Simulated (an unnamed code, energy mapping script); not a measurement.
# CrTe in the NiAs structure: J from the energies of magnetic orders

Aim: the exchange couplings of CrTe in the NiAs structure from the energies of a few collinear orders, and the ordering temperature that they give.

Method: PBE with 25 % exact exchange on Cr d, ortho-atomic projectors; plane waves, collinear spin, no spin–orbit coupling, in the unnamed code.

Most raw output is cut from this account.

## 1. Set-up

Symmetry: P6_3/mmc, No. 194, hexagonal system. The conventional cell has a = 4.211 Å, b = 4.211 Å, c = 6.458 Å, α = 90.00°, β = 90.00°, γ = 120.00°. Nearest to Cr lie 6 Te at 2.92 Å and 2 Cr at 3.23 Å. Nearest to Te lie 6 Cr at 2.92 Å. NiAs prototype, lattice guessed from radii. Farther neighbours and most contacts between anions are not listed.

Coordinates:

```cif
data_structure
_symmetry_space_group_name_H-M 'P6_3/mmc'
_symmetry_Int_Tables_number 194
_cell_length_a 4.2106
_cell_length_b 4.2106
_cell_length_c 6.4576
_cell_angle_alpha 90.000
_cell_angle_beta 90.000
_cell_angle_gamma 120.000
_cell_volume 99.15
loop_
_atom_site_label
_atom_site_type_symbol
_atom_site_symmetry_multiplicity
_atom_site_Wyckoff_symbol
_atom_site_fract_x
_atom_site_fract_y
_atom_site_fract_z
_atom_site_occupancy
Cr1 Cr 2 a 0.00000 0.00000 0.00000 1
Te1 Te 2 c 0.33333 0.66667 0.25000 1
```

This cell was built for the study (NiAs prototype, lattice guessed from radii), not taken from an experiment; the compound need not form in this structure.

The cell was relaxed beforehand in the unnamed code under PBE with U = 2.8 eV on Cr d, ortho-atomic projectors, from parallel moments.

Exact exchange inside the open shell alone is meant to stand in for a hybrid functional at about the cost of a +U run; the other states stay uncorrected.

## 2. Run 1 (parallel; cell A, 4 atoms)

Each cell gets its own parallel run on the same mesh, so that most of the mesh error cancels in the differences.

File input.yaml:

```yaml
crystal:
  lattice:
    - [4.210589766, 2.9552e-05, 0.0]
    - [-2.105320476, 3.646462927, 0.0]
    - [0.0, 0.0, 6.457606841]
  atoms:
    - { symbol: Cr, position: [0.0, 0.0, 0.0], spin: 3.0 }
    - { symbol: Cr, position: [0.0, 0.0, 0.5], spin: 3.0 }
    - { symbol: Te, position: [0.333333333, 0.666666667, 0.25] }
    - { symbol: Te, position: [0.666666667, 0.333333333, 0.75] }
magnetization:
  spin_polarized: true
kpoints:
  mp_grid: { grid: [7, 7, 4] }
hamiltonian:
  xc: pbe
  hubbard:
    sites: [{ species: Cr, l: d, exx: { coeff: 0.25 } }]
    projectors: ortho-atomic
scf:
  occupations: { method: fermi_dirac, width: 0.05 }
output:
  eigenvalues: true
```

Started as:

```bash
> dft run input.yaml --threads 4 --pin off --max-ram 8192MiB --backend cpu --events-out ev --progress --plain --runs-dir out
```

Run time: 40 s. Hardware: 4 threads of Arm Neoverse V1, shared host; peak memory 1.2 GiB; 2.3 min of CPU time.

Spin moment in the sphere by atom:

| atom | spin moment in the sphere (μB) |
| --- | --- |
| Cr1 | 3.96 |
| Cr2 | 3.96 |
| Te3 | -0.24 |
| Te4 | -0.24 |

The run ends ferromagnetic.

## 3. Run 2 (compensated +−; cell A, 4 atoms)

This order reverses 2 of the 2 neighbours at 3.23 Å and 0 of the 6 neighbours at 4.21 Å, counted for an average magnetic atom.

Edit input.yaml of step 2 so:

```diff
@@ -7,3 +7,3 @@
     - { symbol: Cr, position: [0.0, 0.0, 0.0], spin: 3.0 }
-    - { symbol: Cr, position: [0.0, 0.0, 0.5], spin: 3.0 }
+    - { symbol: Cr, position: [0.0, 0.0, 0.5], spin: -3.0 }
     - { symbol: Te, position: [0.333333333, 0.666666667, 0.25] }
```

The job ended after 4.9 min (4 threads; peak memory 2.1 GiB).

Spin moment in the sphere by atom:

| atom | spin moment in the sphere (μB) |
| --- | --- |
| Cr1 | 3.78 |
| Cr2 | -3.78 |
| Te3 | 0.00 |
| Te4 | 0.00 |

The run ends antiferromagnetic, 207.66 meV a magnetic atom above the parallel order of its cell, a difference that unlike orbital or electronic states can set, not exchange alone (energies taken at zero occupation width, not the printed F).

## 4. Order 3: parallel, cell B of 8 atoms

The parallel order again, as the reference for this cell.

input.yaml, the sections that differ from step 3:

```yaml
crystal:
  lattice:
    - [-4.210589766, -2.9552e-05, 0.0]
    - [0.0, 0.0, -6.457606841]
    - [5.1186e-05, -7.292955406, 0.0]
  atoms:
    - { symbol: Cr, position: [0.5, 0.0, 0.5], spin: 3.0 }
    - { symbol: Cr, position: [0.0, 0.0, 0.0], spin: 3.0 }
    - { symbol: Cr, position: [0.5, 0.5, 0.5], spin: 3.0 }
    - { symbol: Cr, position: [0.0, 0.5, 0.0], spin: 3.0 }
    - { symbol: Te, position: [0.500000001, 0.75, 0.166666666] }
    - { symbol: Te, position: [0.0, 0.75, 0.666666666] }
    - { symbol: Te, position: [0.0, 0.25, 0.333333334] }
    - { symbol: Te, position: [0.499999999, 0.25, 0.833333334] }
kpoints:
  mp_grid: { grid: [6, 4, 4] }
# magnetization, hamiltonian, scf, output: as in step 3
```

Wall time 4 min (4 threads); peak memory 4.3 GiB.

The run ends ferromagnetic. For each magnetic atom its energy differs from the parallel run of the first cell by -3.60 meV, an error that one common reference would have brought in.

## 5. Compensated +−−+ start in cell B (8 atoms)

This order reverses 2 of the 2 neighbours at 3.23 Å and 4 of the 6 neighbours at 4.21 Å, counted for an average magnetic atom.

Edit input.yaml of step 4 so:

```diff
@@ -7,4 +7,4 @@
     - { symbol: Cr, position: [0.5, 0.0, 0.5], spin: 3.0 }
-    - { symbol: Cr, position: [0.0, 0.0, 0.0], spin: 3.0 }
-    - { symbol: Cr, position: [0.5, 0.5, 0.5], spin: 3.0 }
+    - { symbol: Cr, position: [0.0, 0.0, 0.0], spin: -3.0 }
+    - { symbol: Cr, position: [0.5, 0.5, 0.5], spin: -3.0 }
     - { symbol: Cr, position: [0.0, 0.5, 0.0], spin: 3.0 }
```

Run time: 4.5 min. Hardware: 4 threads; peak memory 3.5 GiB.

The run ends antiferromagnetic, 102.49 meV a magnetic atom above the parallel order of its cell, a difference that unlike orbital or electronic states can set, not exchange alone (energies taken at zero occupation width, not the printed F).

## 6. The fit

Each energy difference is a sum of couplings weighted by the pairs that the order reverses. A few near shells are fitted to the differences by least squares. Energies are those extrapolated to zero occupation width, not the free energies F.

Energies from the parallel order of the same cell:

| order | atoms | energy (meV a magnetic atom) | moments (μB) | moments kept as typed | opposed neighbours at 3.23, 4.21 Å |
| --- | --- | --- | --- | --- | --- |
| parallel in cell A | 4 | 0.00 | 3.96 | yes | 0, 0 |
| compensated +− in cell A | 4 | 207.66 | 3.78 | yes | 2, 0 |
| parallel in cell B | 8 | 0.00 | 3.96 | yes | 0, 0 |
| compensated +−−+ in cell B | 8 | 102.49 | 3.92 | yes | 2, 4 |

Couplings from the energies, with E = −Σ J e·e over ordered pairs:

| pair | distance (Å) | neighbours | J (meV) |
| --- | --- | --- | --- |
| Cr–Cr | 3.23 | 2 | 51.9 |
| Cr–Cr | 4.21 | 6 | -13.1 |

## 7. What came out

| Quantity | Value |
| --- | --- |
| couplings | not to be trusted |

**Reading.** Between the runs the occupations of the corrected shell change by more than 0.2 electrons in one orbital, or the parallel runs differ in their moments. Whether a run was caught in another orbital state or the shell answers to the reversal itself, the energy differences hold more than the exchange of fixed moments, so a Heisenberg reading is in doubt. The cell was built from a prototype and relaxed; a distortion that needs a larger cell, or another structure that the compound may prefer, is not captured.

[Logs and program files are shortened in this print: banners, set-up blocks, solver, clock and traceback lines can be left out without a mark of their own.]

[Logs are printed without paths, hosts, clocks, repeated set-up lines and the standing remarks that a program may print on its own settings, such as how far it seeks lower states.]

[Hosts, paths, dates, database ids (printed as entryN), source tags and the programs' standing remarks are cut or masked in the printed files.]

[Where a cell is said to come from a database of computed structures, the database is the Materials Project.]
